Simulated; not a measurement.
Records of electronic-structure calculations.

```
! title: BeCd, from a guessed structure to a relaxed one
! method: DFT, PBEsol, plane-wave PAW, files of the set soft_1, scalar-relativistic, no spin, cell and ions relaxed at zero pressure; PAW set soft_1 (and 1 further level or step)
! program: unnamed code
! settings of one run: cutoff 420 eV, 8×8×8 k-mesh, Fermi-Dirac occupations, smearing width 0.05 eV, PAW set soft 1
! cost: 2 runs, 2.9 s in all on 4 threads of Intel Xeon Platinum 8488C (Sapphire Rapids), shared host (the runs of this entry)
! notes: Bands cross the Fermi level, so it is a metal or semimetal at this level.
! space group, relaxed: Pm-3m
! conventional cell: a = 3.061, b = 3.061, c = 3.061 Å; α = 90.0°, β = 90.0°, γ = 90.0°
! volume per atom: 14.34 Å³ (guess 16.63)
CELL_PARAMETERS angstrom
3.06110 0.00000 0.00000
0.00000 3.06110 0.00000
0.00000 0.00000 3.06110
ATOMIC_POSITIONS crystal
Cd 0.50000 0.50000 0.50000
Be 0.00000 0.00000 0.00000
```

[Logs are printed without paths, hosts, clocks, repeated set-up lines and the standing remarks that a program may print on its own settings, such as how far it seeks lower states.]

[Hosts, paths, dates, database ids (printed as entryN), source tags and the programs' standing remarks are cut or masked in the printed files.]
